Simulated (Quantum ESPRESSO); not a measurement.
## Cd2SeS (invented, CuAu-ordered zincblende type): band edges, effective masses and transport

Aim: where do the bands of Cd2SeS (invented, CuAu-ordered zincblende type) have their extrema, how heavy are electrons and holes, and what Seebeck coefficient follows?

Method: DFT PBE, scalar-relativistic, plane waves, GBRV ultrasoft pseudopotentials, in Quantum ESPRESSO 7.5.

## (1) Starting point

It takes space group P-4m2 (No. 115, tetragonal). The conventional cell has a = 4.238 Å, b = 4.238 Å, c = 5.993 Å, α = 90.00°, β = 90.00°, γ = 90.00°. S has 4 Cd at 2.60 Å nearest. Nearest to Se lie 4 Cd at 2.60 Å. Nearest to Cd lie 2 S at 2.60 Å and 2 Se at 2.60 Å. Farther neighbours and most contacts between anions are not listed.

## (2) A first look on a coarse mesh

A coarse mesh with broad smearing shows cheaply whether there is a gap and how far the cell is from rest. The later settings follow from it.

File probe.in:

```
&CONTROL
  calculation = 'scf'
  prefix      = 'x'
  outdir      = './tmp'
  pseudo_dir  = './pseudo'
  tprnfor     = .true.
  tstress     = .true.
  verbosity   = 'high'
/
&SYSTEM
  ibrav       = 0
  nat         = 4
  ntyp        = 3
  ecutwfc     = 40.0
  ecutrho     = 240.0
  occupations = 'smearing'
  smearing    = 'gaussian'
  degauss     = 0.01
/
&ELECTRONS
  conv_thr         = 1.0d-07
  mixing_beta      = 0.7
  electron_maxstep = 100
/
ATOMIC_SPECIES
 S      32.0600  S.upf
 Se     78.9710  Se.upf
 Cd    112.4140  Cd.upf
CELL_PARAMETERS angstrom
     4.237620000    0.000000000    0.000000000
     0.000000000    4.237620000    0.000000000
     0.000000000    0.000000000    5.992900000
ATOMIC_POSITIONS crystal
 S      0.000000000   0.000000000   0.000000000
 Se     0.500000000   0.500000000   0.500000000
 Cd     0.000000000   0.500000000   0.250000000
 Cd     0.500000000   0.000000000   0.750000000
K_POINTS automatic
 4 4 4 0 0 0
```

On the command line:

```console
> OMP_NUM_THREADS=1 mpirun -n 4 pw.x -nk 4 -in probe.in > probe.out
```

Output:

```text
Program PWSCF v.7.5

     This program is part of the open-source Quantum ESPRESSO suite
     for quantum simulation of materials; please cite
         "P. Giannozzi et al., J. Phys.:Condens. Matter 21 395502 (2009);
         "P. Giannozzi et al., J. Phys.:Condens. Matter 29 465901 (2017);
         "P. Giannozzi et al., J. Chem. Phys. 152 154105 (2020);
     in publications or presentations arising from this work. More details at

     Message from routine setup:
     using ibrav=0 with symmetry is DISCOURAGED, use correct ibrav instead

     G-vector sticks info
     --------------------
     sticks:   dense  smooth     PW     G-vecs:    dense   smooth      PW
     Sum        1225     805    241                45695    24729    4129

     Using Slab Decomposition

     bravais-lattice index     =            0
     lattice parameter (alat)  =       8.0079  a.u.
     unit-cell volume          =     726.2358 (a.u.)^3
     number of atoms/cell      =            4
     number of atomic types    =            3
     number of electrons       =        36.00
     number of Kohn-Sham states=           22
     kinetic-energy cutoff     =      40.0000  Ry
     charge density cutoff     =     240.0000  Ry
     scf convergence threshold =      1.0E-07
     mixing beta               =       0.7000
     number of iterations used =            8  plain     mixing
     Exchange-correlation= SLA  PW   PBE  PBE
                           (   1   4   3   4   0   0   0)

     celldm(1)=   8.007941  celldm(2)=   0.000000  celldm(3)=   0.000000
     celldm(4)=   0.000000  celldm(5)=   0.000000  celldm(6)=   0.000000

     crystal axes: (cart. coord. in units of alat)
               a(1) = (   1.000000   0.000000   0.000000 )
               a(2) = (   0.000000   1.000000   0.000000 )
               a(3) = (   0.000000   0.000000   1.414214 )

     reciprocal axes: (cart. coord. in units 2 pi/alat)
               b(1) = (  1.000000  0.000000  0.000000 )
               b(2) = (  0.000000  1.000000  0.000000 )
               b(3) = (  0.000000  0.000000  0.707107 )

     PseudoPot. # 1 for S  read from file:
     ./pseudo/S.upf
     Pseudo is Ultrasoft + core correction, Zval =  6.0
     Using radial grid of  907 points,  6 beta functions with:
                l(1) =   0
                l(2) =   0
                l(3) =   1
                l(4) =   1
                l(5) =   2
                l(6) =   2
     Q(r) pseudized with  8 coefficients,  rinner =    1.300   1.300   1.300
                                                       1.300   1.300

     PseudoPot. # 2 for Se read from file:
     ./pseudo/Se.upf
     Pseudo is Ultrasoft + core correction, Zval =  6.0
     Using radial grid of  877 points,  6 beta functions with:
                l(1) =   0
                l(2) =   0
                l(3) =   1
                l(4) =   1
                l(5) =   2
                l(6) =   2
     Q(r) pseudized with  8 coefficients,  rinner =    1.300   1.300   1.300
                                                       1.300   1.300

     PseudoPot. # 3 for Cd read from file:
     ./pseudo/Cd.upf
     Pseudo is Ultrasoft + core correction, Zval = 12.0
     Using radial grid of  889 points,  6 beta functions with:
                l(1) =   0
                l(2) =   0
                l(3) =   1
                l(4) =   1
                l(5) =   2
                l(6) =   2
     Q(r) pseudized with  6 coefficients,  rinner =    1.000   1.000   1.000
                                                       1.000   1.000

     atomic species   valence    mass     pseudopotential
     S                 6.00    32.06000     S ( 1.00)
     Se                6.00    78.97100     Se( 1.00)
     Cd               12.00   112.41400     Cd( 1.00)

      8 Sym. Ops. (no inversion) found

                                    s                        frac. trans.

      isym =  1     identity

 cryst.   s( 1) = (     1          0          0      )
                  (     0          1          0      )
                  (     0          0          1      )

 cart.    s( 1) = (  1.0000000  0.0000000  0.0000000 )
                  (  0.0000000  1.0000000  0.0000000 )
                  (  0.0000000  0.0000000  1.0000000 )

      isym =  2     180 deg rotation - cart. axis [0,0,1]

 cryst.   s( 2) = (    -1          0          0      )
                  (     0         -1          0      )
                  (     0          0          1      )

 cart.    s( 2) = ( -1.0000000  0.0000000  0.0000000 )
                  (  0.0000000 -1.0000000  0.0000000 )
                  (  0.0000000  0.0000000  1.0000000 )

      isym =  3     180 deg rotation - cart. axis [1,1,0]

 cryst.   s( 3) = (     0          1          0      )
                  (     1          0          0      )
                  (     0          0         -1      )

 cart.    s( 3) = (  0.0000000  1.0000000  0.0000000 )
                  (  1.0000000  0.0000000  0.0000000 )
                  (  0.0000000  0.0000000 -1.0000000 )

      isym =  4     180 deg rotation - cart. axis [1,-1,0]

 cryst.   s( 4) = (     0         -1          0      )
                  (    -1          0          0      )
                  (     0          0         -1      )

 cart.    s( 4) = (  0.0000000 -1.0000000  0.0000000 )
                  ( -1.0000000  0.0000000  0.0000000 )
                  (  0.0000000  0.0000000 -1.0000000 )

      isym =  5     inv. 180 deg rotation - cart. axis [0,1,0]

 cryst.   s( 5) = (     1          0          0      )
[...]
cart.    s( 5) = (  1.0000000  0.0000000  0.0000000 )
[...]
isym =  6     inv. 180 deg rotation - cart. axis [1,0,0]

 cryst.   s( 6) = (    -1          0          0      )
[...]
cart.    s( 6) = ( -1.0000000  0.0000000  0.0000000 )
[...]
isym =  7     inv.  90 deg rotation - cart. axis [0,0,-1]

 cryst.   s( 7) = (     0          1          0      )
                  (    -1          0          0      )
                  (     0          0         -1      )

 cart.    s( 7) = (  0.0000000 -1.0000000  0.0000000 )
                  (  1.0000000  0.0000000  0.0000000 )
                  (  0.0000000  0.0000000 -1.0000000 )

      isym =  8     inv.  90 deg rotation - cart. axis [0,0,1]

 cryst.   s( 8) = (     0         -1          0      )
                  (     1          0          0      )
                  (     0          0         -1      )

 cart.    s( 8) = (  0.0000000  1.0000000  0.0000000 )
                  ( -1.0000000  0.0000000  0.0000000 )
[...]
4.4297   4.6258   8.4980   8.5507  11.3568  11.5489

     occupation numbers
[...]
1.0000   1.0000   0.0000   0.0000   0.0000   0.0000

          k = 0.0000-0.5000-0.3536 (  3076 PWs)   bands (ev):

[...]
occupation numbers
[...]
k = 0.2500 0.2500 0.0000 (  3087 PWs)   bands (ev):

[...]
occupation numbers
[...]
k = 0.2500 0.2500 0.1768 (  3106 PWs)   bands (ev):

[...]
occupation numbers
[...]
k = 0.2500 0.2500-0.3536 (  3108 PWs)   bands (ev):

[...]
occupation numbers
[...]
k = 0.2500-0.5000 0.0000 (  3106 PWs)   bands (ev):

[...]
occupation numbers
[...]
k = 0.2500-0.5000 0.1768 (  3114 PWs)   bands (ev):

[...]
occupation numbers
[...]
k = 0.2500-0.5000-0.3536 (  3112 PWs)   bands (ev):

[...]
occupation numbers
[...]
k =-0.5000-0.5000 0.0000 (  3144 PWs)   bands (ev):

[...]
occupation numbers
[...]
1.0000   1.0000   0.0000   0.0000   0.0000   0.0000

          k =-0.5000-0.5000 0.1768 (  3100 PWs)   bands (ev):

    -6.8894  -6.3444  -2.3125  -2.3125  -2.2997  -2.2297  -2.1945  -2.1945
    -2.0581  -2.0581  -1.6485  -1.6425   1.3388   1.3388   3.2391   3.2693
     3.2747   3.2747   9.2118   9.4667   9.7651   9.7651

     occupation numbers
     1.0000   1.0000   1.0000   1.0000   1.0000   1.0000   1.0000   1.0000
     1.0000   1.0000   1.0000   1.0000   1.0000   1.0000   1.0000   1.0000
     1.0000   1.0000   0.0000   0.0000   0.0000   0.0000

          k =-0.5000-0.5000-0.3536 (  3128 PWs)   bands (ev):

    -6.8899  -6.3451  -2.3327  -2.3110  -2.3110  -2.2667  -2.1460  -2.1460
    -2.0972  -2.0972  -1.5805  -1.5733   1.3797   1.3797   3.0593   3.1060
     3.1089   3.1089  10.3343  10.3663  10.3663  10.8542

     occupation numbers
     1.0000   1.0000   1.0000   1.0000   1.0000   1.0000   1.0000   1.0000
     1.0000   1.0000   1.0000   1.0000   1.0000   1.0000   1.0000   1.0000
     1.0000   1.0000   0.0000   0.0000   0.0000   0.0000

     the Fermi energy is     5.6827 ev

!    total energy              =    -297.32564550 Ry
     estimated scf accuracy    <       0.00000008 Ry
     smearing contrib. (-TS)   =      -0.00000005 Ry
     internal energy E=F+TS    =    -297.32564545 Ry

     The total energy is F=E-TS. E is the sum of the following terms:
     one-electron contribution =     -81.30588001 Ry
     hartree contribution      =      67.10895423 Ry
     xc contribution           =    -116.99026551 Ry
     ewald contribution        =    -166.13845417 Ry

     convergence has been achieved in   8 iterations

     negative rho (up, down):  4.008E-02 0.000E+00

     Forces acting on atoms (cartesian axes, Ry/au):

     atom    1 type  1   force =     0.00000000    0.00000000    0.00000000
     atom    2 type  2   force =     0.00000000    0.00000000    0.00000000
     atom    3 type  3   force =     0.00000000    0.00000000   -0.02435107
     atom    4 type  3   force =     0.00000000    0.00000000    0.02435107
     The non-local contrib.  to forces
     atom    1 type  1   force =     0.00000000    0.00000000    0.00000000
     atom    2 type  2   force =     0.00000000    0.00000000    0.00000000
     atom    3 type  3   force =     0.00000000    0.00000000   -0.02654416
     atom    4 type  3   force =     0.00000000    0.00000000    0.02654416
     The ionic contribution  to forces
     atom    1 type  1   force =    -0.00000000   -0.00000000   -0.00000000
     atom    2 type  2   force =    -0.00000000   -0.00000000    0.00000000
     atom    3 type  3   force =    -0.00000000   -0.00000000    0.00000000
     atom    4 type  3   force =    -0.00000000    0.00000000    0.00000000
     The local contribution  to forces
     atom    1 type  1   force =     0.00000000    0.00000000   -0.00000000
     atom    2 type  2   force =     0.00000000    0.00000000   -0.00000000
     atom    3 type  3   force =    -0.00000000    0.00000000   -0.00252018
     atom    4 type  3   force =     0.00000000    0.00000000    0.00252018
     The core correction contribution to forces
[...]
The Hubbard contrib.    to forces
     atom    1 type  1   force =     0.00000000    0.00000000    0.00000000
     atom    2 type  2   force =     0.00000000    0.00000000    0.00000000
     atom    3 type  3   force =     0.00000000    0.00000000    0.00000000
     atom    4 type  3   force =     0.00000000    0.00000000    0.00000000
     The SCF correction term to forces
     atom    1 type  1   force =    -0.00000000    0.00000000    0.00000000
     atom    2 type  2   force =    -0.00000000    0.00000000   -0.00000000
     atom    3 type  3   force =     0.00000000   -0.00000000   -0.00001010
     atom    4 type  3   force =     0.00000000    0.00000000    0.00001010

     Total force =     0.034438     Total SCF correction =     0.000014

     Computing stress (Cartesian axis) and pressure

     negative rho (up, down):  4.008E-02 0.000E+00
          total   stress  (Ry/bohr**3)                   (kbar)     P=       22.07
   0.00015529  -0.00000000   0.00000000           22.84       -0.00        0.00
  -0.00000000   0.00015529   0.00000000           -0.00       22.84        0.00
   0.00000000   0.00000000   0.00013945            0.00        0.00       20.51

     kinetic stress (kbar)   9411.41     -0.00      0.00
                               -0.00   9411.41      0.00
                                0.00      0.00   9406.32

     local   stress (kbar)    242.26     -0.00      0.00
                               -0.00    242.26      0.00
                                0.00      0.00    248.94

     nonloc. stress (kbar)    714.52     -0.00      0.00
                               -0.00    714.52      0.00
                                0.00      0.00    711.45

     hartree stress (kbar)   4531.51     -0.00     -0.00
                               -0.00   4531.51      0.00
                               -0.00      0.00   4530.45

     exc-cor stress (kbar)  12223.53     -0.00      0.00
                               -0.00  12223.53      0.00
                                0.00      0.00  12223.41

     corecor stress (kbar) -15882.82     -0.00     -0.00
                               -0.00 -15882.82     -0.00
                               -0.00     -0.00 -15882.48

     ewald   stress (kbar) -11217.57      0.00      0.00
                                0.00 -11217.57      0.00
                                0.00      0.00 -11217.57

     hubbard stress (kbar)      0.00      0.00      0.00
                                0.00      0.00      0.00
                                0.00      0.00      0.00

     DFT-D   stress (kbar)      0.00      0.00      0.00
[...]
XDM     stress (kbar)      0.00      0.00      0.00
[...]
dft-nl  stress (kbar)      0.00      0.00      0.00
                                0.00      0.00      0.00
                                0.00      0.00      0.00

     TS-vdW  stress (kbar)      0.00      0.00      0.00
                                0.00      0.00      0.00
                                0.00      0.00      0.00

     MDB     stress (kbar)      0.00      0.00      0.00
                                0.00      0.00      0.00
                                0.00      0.00      0.00

     3D-RISM stress (kbar)      0.00      0.00      0.00
                                0.00      0.00      0.00
                                0.00      0.00      0.00

     Writing all to output data dir ./tmp/x.save/ :
     XML data file, charge density, pseudopotentials, collected wavefunctions

   JOB DONE.
```

Run time: 8 s. Hardware: 4 MPI ranks of AMD EPYC 9R14 (Zen 4), shared host; peak memory 0.11 GiB; 30 s of CPU time.

A gap read on the k-mesh alone can miss the band edges.

Numbers from this step:

| Property | Result |
| --- | --- |
| free energy | -4045.3215 eV |
| energy per atom | -1011.3304 eV |
| volume per atom | 26.90 Å³ |
| pressure | 2.206 GPa |
| gap on the ground-state mesh | 0.7978 eV |

Force by atom:

```tsv
atom	x (eV/Å)	y (eV/Å)	z (eV/Å)	size
S1	0.000	0.000	0.000	0.000
Se2	0.000	0.000	0.000	0.000
Cd3	0.000	0.000	-0.626	0.626
Cd4	0.000	0.000	0.626	0.626
```

The cell starts compressed (2.2 GPa), and the mesh shows a gap of 0.80 eV.

(Continued in part 2 of 6.)

[Launcher and loader lines and one remark on files are left out of these logs.]

[Logs are printed without paths, hosts, clocks, repeated set-up lines and the standing remarks that a program may print on its own settings, such as how far it seeks lower states.]

[Hosts, paths, dates, database ids (printed as entryN), source tags and the programs' standing remarks are cut or masked in the printed files.]
